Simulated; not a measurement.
**Simulated STM of Ir(111)-c(4x2)-Au, fcc site**

Wanted: filled- and empty-state images of Ir(111)-c(4x2)-Au, fcc site.

Main program and level: unnamed code; plane-wave DFT, r2SCAN, built-in PAW, in the first sound run; inputs show where later runs differ.

**1. Set-up**

The cell holds 17 atoms: 16 Ir and 1 Au. Its edges and angles: a = 5.431 Å, b = 4.703 Å, c = 26.001 Å, α = 90.0°, β = 90.0°, γ = 90.0°. Vacuum lies along c.

**2. Relaxing the slab**

The structure is relaxed first, because levels and dipoles at a surface follow the positions of the outer atoms.

The input, input.yaml:

```yaml
crystal:
  lattice:
    - [5.4305800795, 0.0, 0.0]
    - [0.0, 4.7030203061, 0.0]
    - [0.0, 0.0, 26.0010146748]
  atoms:
    - { symbol: Ir, position: [0.0, 0.0, 0.3269103189] }
    - { symbol: Ir, position: [0.25, 0.5, 0.3269103189] }
    - { symbol: Ir, position: [0.5, 0.0, 0.3269103189] }
    - { symbol: Ir, position: [0.75, 0.5, 0.3269103189] }
    - { symbol: Ir, position: [0.0, 0.66666667, 0.4121771849] }
    - { symbol: Ir, position: [0.25, 0.16666667, 0.4121771849] }
    - { symbol: Ir, position: [0.5, 0.66666667, 0.4121771849] }
    - { symbol: Ir, position: [0.75, 0.16666667, 0.4121771849] }
    - { symbol: Ir, position: [0.0, 0.33333333, 0.4974440509] }
    - { symbol: Ir, position: [0.25, 0.83333333, 0.4974440509] }
    - { symbol: Ir, position: [0.5, 0.33333333, 0.4974440509] }
    - { symbol: Ir, position: [0.75, 0.83333333, 0.4974440509] }
    - { symbol: Ir, position: [0.0, 0.0, 0.5827109169] }
    - { symbol: Ir, position: [0.25, 0.5, 0.5827109169] }
    - { symbol: Ir, position: [0.5, 0.0, 0.5827109169] }
    - { symbol: Ir, position: [0.75, 0.5, 0.5827109169] }
    - { symbol: Au, position: [0.25, 0.1666666667, 0.6730896811] }
kpoints:
  mp_grid: { grid: [5, 6, 1] }
hamiltonian:
  xc: r2scan
scf:
  occupations: { method: fermi_dirac, width: 0.1 }
  convergence: { dr2_threshold: 1.0e-08 }
efield:
  axis: 3
  dipole_correction: true
  ramp_position: 0.97
  ramp_width: 0.06
relax:
  f_tol: 0.015
  max_steps: 90
  constraints: [{ sites: [0, 1, 2, 3, 4, 5, 6, 7] }]
output:
  write_potential: true
  write_density: true
  volumetric_format: npy
```

Run with:

```
$ dft run input.yaml --threads 4 --pin off --max-ram 12288MiB --backend cpu --events-out ev --progress --plain --runs-dir out
```

Numbers of over 12 decimals in the logs are rounded to 6 here.

Output:

```text
Engine: dft, aarch64-unknown-linux-gnu
Pseudopotentials: kind: paw
Pseudopotential: Ir, paw, valence charge 17, recommended cutoff 500 eV (meta_gga), Ir.paw
Pseudopotential: Au, paw, valence charge 19, recommended cutoff 500 eV (meta_gga), Au.paw
Functional definition: r2SCAN
  parameter k0 = 0.174
  parameter k1 = 0.065
  parameter a1 = 4.9479
  exchange = r2scan_x(k0 = k0, k1 = k1, a1 = a1)
  correlation = r2scan_c
Crystal: 17 atoms, lattice volume = 664.069 Å³
Basis set: ecut = 500 eV, 16873 PW (Γ), exchange–correlation on 160×144×768 points (64 copies of the dense FFT grid, shifted against one another)
Bands: 175, of which v1, the nominal top of the filled ones, is band 146 counted from 1 (145 counted from 0)
Symmetry: 2 space group operations
Space group: Pm (ITA 6), of the structure as read, at distance tolerance 8.7e-5 Å
k-points: 12 of 30 (time reversal used)
Non-local potential: Ir, projectors of the file, l = 0: 3, l = 1: 2, l = 2: 2, l = 3: 1
Non-local potential: Au, projectors of the file, l = 0: 3, l = 1: 2, l = 2: 2, l = 3: 1
PAW form: soft (Blöchl's): semilocal exchange-correlation on the pseudo side does not see the compensation charge
PAW frozen core: Ir, regenerated for the run's functional (the file was generated under x = pbe(κ = 0.804, μ = 0.219515), c = pbe(β = 0.066725))
PAW frozen core: Au, regenerated for the run's functional (the file was generated under x = pbe(κ = 0.804, μ = 0.219515), c = pbe(β = 0.066725))
PAW one-centre angular grid: Ir, 590 points (default); XC on 160 Gauss nodes
PAW one-centre angular grid: Au, 590 points (default); XC on 160 Gauss nodes
Initial density: superposition of atomic densities (neutral atoms: chi_scale 0, normalization atom), corrected by the library's trained network
Initial wavefunctions: pseudopotential atomic-orbital guess
Functional: x = r2scan, c = r2scan; τ floored in thin density (d = 2e-4 eV/Å³)
SCF iter   1: F=—  HF=-204334.575866 eV  |F-HF|=—  |Δ(HF+E_count)|=         —  Δρ=9.77e-3  dr2=3.31e0  dr2_τ=5.44e-1  ethr=1.77e-3  p=0.183 e·Å  D=4.99e-2 V/Å  ΔV_dip=-1.30 eV  dr2_dipole=4.76e-1  V_vac-E_F(+/−)=4.24/5.54 eV  ⟨swp⟩=7.3  Hψ=8544  notcnv=0  defer=51
efield: sawtooth ramp at fractional position 0.9700 (set: `efield.ramp_position`, or a place that a band, a saddle search or an elastic batch's reference lends), width 0.0600; the density the first Hamiltonian is built on has a dipole p = 0.183 e·Å; the dipole correction subtracts the counter field D = 4.99e-2 V/Å, which shifts the + side's vacuum level by -1.30 eV against the − side's; the planar-averaged density in the ramp window peaks in size at 2.4e-5 e/Å³
preconditioner: auto → LDOS  [metal: Δε(μ)=0.009 eV  Ē_g=6.442 eV  σ=0.100 eV  W_gap=0.02  n_scr=148 (ndim 8)  ℏωp=17.9 eV  f_vac=0.568  D(μ)=17.20/eV (n_scr^D=120)  β→1.0]
SCF iter   2: F=—  HF=-204334.901600 eV  |F-HF|=—  |Δ(HF+E_count)|=   3.26e-1  Δρ=3.77e-3  dr2=1.73e-1  dr2_τ=8.42e-2  ethr=1.14e-3  p=0.161 e·Å  D=4.38e-2 V/Å  ΔV_dip=-1.14 eV  dr2_dipole=2.46e-2  V_vac-E_F(+/−)=4.38/5.52 eV  ⟨swp⟩=2.2  Hψ=2917  notcnv=0  defer=68
SCF iter   3: F=—  HF=-204334.895746 eV  |F-HF|=—  |Δ(HF+E_count)|=   5.85e-3  Δρ=1.13e-3  dr2=1.25e-2  dr2_τ=1.42e-3  ethr=5.94e-5  p=0.166 e·Å  D=4.51e-2 V/Å  ΔV_dip=-1.17 eV  dr2_dipole=1.19e-4  V_vac-E_F(+/−)=4.42/5.59 eV  ⟨swp⟩=2.7  Hψ=3904  notcnv=0  defer=68
SCF iter   4: F=—  HF=-204334.894089 eV  |F-HF|=—  |Δ(HF+E_count)|=   1.66e-3  Δρ=3.00e-4  dr2=1.14e-3  dr2_τ=9.31e-5  ethr=4.29e-6  p=0.166 e·Å  D=4.53e-2 V/Å  ΔV_dip=-1.18 eV  dr2_dipole=1.19e-5  V_vac-E_F(+/−)=4.40/5.58 eV  ⟨swp⟩=2.8  Hψ=4143  notcnv=0  defer=68
SCF iter   5: F=—  HF=-204334.894146 eV  |F-HF|=—  |Δ(HF+E_count)|=   5.71e-5  Δρ=1.30e-4  dr2=2.05e-4  dr2_τ=1.66e-5  ethr=3.91e-7  p=0.166 e·Å  D=4.52e-2 V/Å  ΔV_dip=-1.17 eV  dr2_dipole=9.22e-7  V_vac-E_F(+/−)=4.40/5.58 eV  ⟨swp⟩=2.9  Hψ=3979  notcnv=0  defer=68
SCF iter   6: F=—  HF=-204334.894164 eV  |F-HF|=—  |Δ(HF+E_count)|=   1.78e-5  Δρ=4.76e-5  dr2=3.26e-5  dr2_τ=2.00e-6  ethr=7.04e-8  p=0.165 e·Å  D=4.51e-2 V/Å  ΔV_dip=-1.17 eV  dr2_dipole=6.60e-7  V_vac-E_F(+/−)=4.41/5.58 eV  ⟨swp⟩=2.5  Hψ=3826  notcnv=0  defer=68
SCF iter   7: F=—  HF=-204334.894191 eV  |F-HF|=—  |Δ(HF+E_count)|=   2.67e-5  Δρ=1.57e-5  dr2=3.58e-6  dr2_τ=1.90e-7  ethr=1.12e-8  p=0.165 e·Å  D=4.51e-2 V/Å  ΔV_dip=-1.17 eV  dr2_dipole=2.69e-8  V_vac-E_F(+/−)=4.40/5.58 eV  ⟨swp⟩=2.2  Hψ=3040  notcnv=0  defer=68
SCF iter   8: F=—  HF=-204334.894724 eV  |F-HF|=—  |Δ(HF+E_count)|=   5.33e-4  Δρ=5.14e-6  dr2=3.09e-7  dr2_τ=3.40e-8  ethr=1.23e-9  p=0.165 e·Å  D=4.51e-2 V/Å  ΔV_dip=-1.17 eV  dr2_dipole=3.05e-8  V_vac-E_F(+/−)=4.40/5.58 eV  ⟨swp⟩=2.3  Hψ=3788  notcnv=0  defer=68
SCF iter   9: F=—  HF=-204334.894724 eV  |F-HF|=—  |Δ(HF+E_count)|=   1.77e-7  Δρ=2.18e-6  dr2=2.89e-8  dr2_τ=2.97e-9  ethr=1.06e-10  p=0.165 e·Å  D=4.51e-2 V/Å  ΔV_dip=-1.17 eV  dr2_dipole=1.75e-9  V_vac-E_F(+/−)=4.40/5.58 eV  ⟨swp⟩=3.1  Hψ=4011  notcnv=0  defer=68
SCF iter  10: F=-204334.894724 eV  HF=-204334.894724 eV  |F-HF|=3.35e-9  |Δ(HF+E_count)|=   3.68e-8  Δρ=7.77e-7  dr2=6.86e-9  dr2_τ=1.29e-9  ethr=3.44e-12  p=0.165 e·Å  D=4.51e-2 V/Å  ΔV_dip=-1.17 eV  dr2_dipole=1.04e-11  V_vac-E_F(+/−)=4.40/5.58 eV  ⟨swp⟩=11.0  Hψ=15590  notcnv=0
SCF 1 converged in 10 iterations: F = -204334.894724 eV  dr2 = 6.86e-9
  greatest PAW one-centre occupation: 1.002 electrons in one spin orbital (limit 2), on the Au atom at site 16 (counted from 0), in its partial waves of l = 0
relax step   1: F+E_penalty+E_count = -204334.89472392 eV  Δ(F+E_penalty+E_count) = +0.000e0 eV  max|allowed force component| = 1.397e0 eV/Å  Δτ_max = 0.0000 Å  (10 SCF iters, accepted)
Initial density: handed on by an earlier stage of this run
Initial wavefunctions: those handed on with the density
iter 1 solved again at ethr=1.74e-3 eV; its pass at ethr=3.10e-3 eV (dr2=5.08e0 eV) is discarded
SCF iter   1: F=—  HF=-204333.757072 eV  |F-HF|=—  |Δ(HF+E_count)|=         —  Δρ=8.19e-3  dr2=4.64e0  dr2_τ=8.82e0  ethr=1.74e-3  p=0.165 e·Å  D=4.51e-2 V/Å  ΔV_dip=-1.17 eV  dr2_dipole=2.28e0  V_vac-E_F(+/−)=4.36/5.53 eV  ⟨swp⟩=1.1  Hψ=7423  notcnv=0  defer=67
[...]
SCF iter   7: F=—  HF=-204335.109891 eV  |F-HF|=—  |Δ(HF+E_count)|=   2.21e-7  Δρ=2.83e-6  dr2=1.47e-7  dr2_τ=9.22e-9  ethr=2.93e-10  p=0.179 e·Å  D=4.88e-2 V/Å  ΔV_dip=-1.27 eV  dr2_dipole=1.24e-8  V_vac-E_F(+/−)=4.30/5.57 eV  ⟨swp⟩=3.0  Hψ=3908  notcnv=0  defer=67
SCF iter   8: F=—  HF=-204335.109891 eV  |F-HF|=—  |Δ(HF+E_count)|=   4.24e-8  Δρ=9.34e-7  dr2=1.04e-8  dr2_τ=1.03e-9  ethr=5.05e-11  p=0.179 e·Å  D=4.88e-2 V/Å  ΔV_dip=-1.27 eV  dr2_dipole=1.05e-9  V_vac-E_F(+/−)=4.30/5.57 eV  ⟨swp⟩=2.1  Hψ=3674  notcnv=0  defer=67
SCF iter   9: F=-204335.109891 eV  HF=-204335.109891 eV  |F-HF|=4.69e-9  |Δ(HF+E_count)|=   8.99e-9  Δρ=4.12e-7  dr2=1.45e-9  dr2_τ=1.27e-10  ethr=3.44e-12  p=0.179 e·Å  D=4.88e-2 V/Å  ΔV_dip=-1.27 eV  dr2_dipole=1.72e-10  V_vac-E_F(+/−)=4.30/5.57 eV  ⟨swp⟩=10.2  Hψ=14574  notcnv=0
SCF 4 converged in 9 iterations: F = -204335.109891 eV  dr2 = 1.45e-9
relax step   4: F+E_penalty+E_count = -204335.10989132 eV  Δ(F+E_penalty+E_count) = -7.660e-4 eV  max|allowed force component| = 1.224e-2 eV/Å  Δτ_max = 0.0107 Å  (9 SCF iters, accepted)
NSCF: frozen V_eff on 12 k-points
the band table was solved once a step of the walk had ended and its energy, with any forces and stress, was formed, with the checks that follow a solve (9995 applications of the Hamiltonian). They found nothing against the state; the energy, forces and stress were not computed again (output.eigenvalues in the input reference)
iter 1 solved again at ethr=1.00e-12 eV; its pass at ethr=3.10e-3 eV (dr2=1.50e-9 eV) is discarded
SCF iter   1: F=—  HF=-204335.109891 eV  |F-HF|=—  |Δ(HF+E_count)|=         —  Δρ=4.12e-7  dr2=1.45e-9  dr2_τ=1.27e-10  ethr=1.00e-12  p=0.179 e·Å  D=4.88e-2 V/Å  ΔV_dip=-1.27 eV  dr2_dipole=1.73e-10  V_vac-E_F(+/−)=4.30/5.57 eV  ⟨swp⟩=2.2  Hψ=7594  notcnv=0
efield: sawtooth ramp at fractional position 0.9700 (kept from the solve that this one continues, or follows in the run), width 0.0600; the density the first Hamiltonian is built on has a dipole p = 0.179 e·Å; the dipole correction subtracts the counter field D = 4.88e-2 V/Å, which shifts the + side's vacuum level by -1.27 eV against the − side's; the planar-averaged density in the ramp window peaks in size at 1.7e-5 e/Å³
preconditioner: auto → LDOS  [metal: Δε(μ)=0.027 eV  Ē_g=6.538 eV  σ=0.100 eV  W_gap=0.07  n_scr=148 (ndim 8)  ℏωp=17.9 eV  f_vac=0.573  D(μ)=17.29/eV (n_scr^D=120)  β→1.0]
SCF iter   2: F=-204335.109891 eV  HF=-204335.109891 eV  |F-HF|=7.28e-10  |Δ(HF+E_count)|=   4.57e-9  Δρ=2.08e-7  dr2=8.22e-10  dr2_τ=4.30e-11  ethr=1.00e-12  p=0.179 e·Å  D=4.88e-2 V/Å  ΔV_dip=-1.27 eV  dr2_dipole=3.39e-12  V_vac-E_F(+/−)=4.30/5.57 eV  ⟨swp⟩=9.0  Hψ=13083  notcnv=0
SCF 5 converged in 2 iterations: F = -204335.109891 eV  dr2 = 8.22e-10
NSCF: frozen V_eff on 12 k-points
the band table was solved once a step of the walk had ended and its energy, with any forces and stress, was formed, with the checks that follow a solve (8956 applications of the Hamiltonian). They found nothing against the state; the energy, forces and stress were not computed again (output.eigenvalues in the input reference)
WARN: The output density's exchange-correlation potential varies sharply where the density is thin. Do not read a vacuum level from v_tot or v_xc, or from such a field of the output density. On a cell that repeats whose density bears no net charge and no dipole along the vacuum's axis use v_es (v_loc + v_h of the components); under efield.dipole_correction with no amplitude use v_es + v_field, which holds any externa [...]
SCF converged after 2 iterations
Free energy (F): -204335.109891 eV
Harris-Foulkes:  -204335.109891 eV  (|F-HF|=7.28e-10)
Internal energy: -204334.539764 eV  (E = F + TS)
E sigma→0 (E₀):  -204334.824828 eV
Entropy (-TS):   -0.570127 eV (-33.537 meV/atom)
Fermi energy:    6.074852 eV
Dipole field:    D = 0.048822 V/Å  (p = 0.179170 e·Å, saw-weighted, corrected)
Work function:   Φ+ = 4.3049 eV   Φ− = 5.5743 eV
Levels:          The Fermi level and band energies are counted from a zero that moves with the ramp; work functions are not
--- Per-component energies (eV) ---
  E_band       = -7319.690276
  E_kinetic    = 10562.400450
  E_local      = -543371.443810  (includes V_loc(G=0)·N_el)
  E_nonlocal   = 1264.300556
  E_hartree    = 266848.833116
  E_xc         = -4290.871970
  E_vxc        = -5624.502445  (∫ρ·V_xc dr)
  E_paw        = -157727.644015  (= ΣΔE_a)
  E_vpaw       = -4213.029493  (= ΣTr[D̂ρ^β])
  E_aug_tail   = 0.000525  (compensation charges beyond the density's cutoff)
  E_vtau       = 352.995285  (kinetic-family band-sum trace: ∫τ·v_τ [+ j·A + Jᵃ·Aᵃ] dr)
  E_efield     = 0.004374  (sawtooth field / dipole correction)
  E_vefield    = 11.924016  (∫n·V_field dr)
  E_ewald      = 222385.127631
  E_core_change = -5.246620  (= ΣΔE_core)
  E_smearing   = -0.570127  (= −TS)
  E_closure    = -0.000000  (closes the sum)
  Σ components = -204335.109891   (vs F -204335.109891, Δ=0.00e0)
--- Forces (eV/Å), atoms counted from 1 ---
  atom   1  Ir     0.01564911    -0.02883690     0.41926588
  atom   2  Ir     0.00000000    -0.00457241     0.31907788
  atom   3  Ir    -0.01564911    -0.02883690     0.41926588
  atom   4  Ir     0.00000000     0.05216412     0.49458905
  atom   5  Ir     0.02311318     0.02317645    -0.45835464
  atom   6  Ir     0.00000000     0.03902828    -0.39171892
  atom   7  Ir    -0.02311318     0.02317645    -0.45835464
  atom   8  Ir     0.00000000    -0.07575217    -0.35908637
  atom   9  Ir     0.00626296    -0.00221491     0.00365780
  atom  10  Ir     0.00000000    -0.00177623     0.00688401
  atom  11  Ir    -0.00626296    -0.00221491     0.00365780
  atom  12  Ir     0.00000000     0.00802501    -0.00174560
  atom  13  Ir    -0.01123071    -0.01068677     0.00466712
  atom  14  Ir     0.00000000     0.00782354     0.00301673
  atom  15  Ir     0.01123071    -0.01068677     0.00466712
  atom  16  Ir     0.00000000     0.01224444     0.00136367
  atom  17  Au     0.00000000    -0.00005878    -0.01083329
  max |Σ_I F_I| component: 1.95e-5 eV/Å
--- Band table (eV; the first three rows and the last of 12) ---
  k-point 0: bands = [... 142 lower, 6.1323, 6.1387, 6.2340, 6.3298, 6.3397, 6.6862, 6.8712, 6.8724, ... 25 higher]
  k-point 1: bands = [... 142 lower, 5.6268, 6.1357, 6.2964, 6.3787, 6.4587, 6.5168, 6.6190, 6.6253, ... 25 higher]
  k-point 2: bands = [... 142 lower, 6.0552, 6.1368, 6.2609, 6.3176, 6.3573, 6.4326, 6.4753, 6.5443, ... 25 higher]
  k-point 11: bands = [... 142 lower, 5.8088, 5.9574, 5.9964, 6.1678, 6.2218, 6.3477, 6.4063, 6.4723, ... 25 higher]
--- Relaxed structure (4 steps of the walk, 4 accepted, 0 SCFs on fresh bases) ---
  F+E_penalty+E_count = -204335.10989132 eV   max|allowed force component| = 1.224e-2 eV/Å
  atoms:
    - { symbol: Ir, position: [0.0, 0.0, 0.326910] }
    - { symbol: Ir, position: [0.25, 0.500000, 0.326910] }
    - { symbol: Ir, position: [0.5, 0.0, 0.326910] }
    - { symbol: Ir, position: [0.75, 0.500000, 0.326910] }
    - { symbol: Ir, position: [0.0, 0.66666667, 0.412177] }
    - { symbol: Ir, position: [0.25, 0.16666667, 0.412177] }
    - { symbol: Ir, position: [0.5, 0.66666667, 0.412177] }
    - { symbol: Ir, position: [0.75, 0.16666667, 0.412177] }
    - { symbol: Ir, position: [3.842367713184377e-5, 0.333385, 0.496073] }
    - { symbol: Ir, position: [0.25, 0.829662, 0.496812] }
    - { symbol: Ir, position: [0.499962, 0.333385, 0.496073] }
    - { symbol: Ir, position: [0.75, 0.836137, 0.497701] }
    - { symbol: Ir, position: [-0.00400786, -0.0019917, 0.580593] }
    - { symbol: Ir, position: [0.25, 0.503620, 0.580422] }
    - { symbol: Ir, position: [0.504008, -0.0019917, 0.580593] }
    - { symbol: Ir, position: [0.75, 0.499897, 0.579970] }
    - { symbol: Au, position: [0.25, 0.166244, 0.663980] }
```

Wall time 7.9 min (4 threads of Arm Neoverse V2, shared host); peak memory 4.5 GiB.

Relaxation path:

```csv
step,energy less that of the first step (eV),largest force component (eV/Å)
1,0.0000,1.3968
2,-0.1985,0.3458
3,-0.2144,0.0659
4,-0.2152,0.0122
```

Forces are held to the 2 operations that the run works with; a distortion that breaks them can't arise in this run.

The atoms that moved most (Å):

```csv
atom,dx,dy,dz,length
Au17,0.000,-0.002,-0.237,0.237
Ir16,0.000,0.000,-0.071,0.071
Ir14,0.000,0.017,-0.060,0.062
Ir15,0.022,-0.009,-0.055,0.060
Ir13,-0.022,-0.009,-0.055,0.060
Ir11,0.000,0.000,-0.036,0.036
Ir9,0.000,0.000,-0.036,0.036
Ir10,0.000,-0.017,-0.016,0.024
```

Numbers from this step:

| Property | Result |
| --- | --- |
| energy at zero smearing | -204334.8248 eV |
| work function, upper face | 4.305 eV |
| work function, lower face | 5.574 eV |
| dipole along the normal | 0.1792 e·Å |
| step between the vacuum levels | -1.269 eV |

The relaxation took 4 steps and lowered the energy by 0.22 eV; the largest force on the free atoms ends at 0.012 eV/Å.

The work function of the upper face is 4.30 eV.

[end of part 1 of 3]

[Logs are printed without paths, hosts, clocks, repeated set-up lines and the standing remarks that a program may print on its own settings, such as how far it seeks lower states.]

[Hosts, paths, dates, database ids (printed as entryN), source tags and the programs' standing remarks are cut or masked in the printed files.]
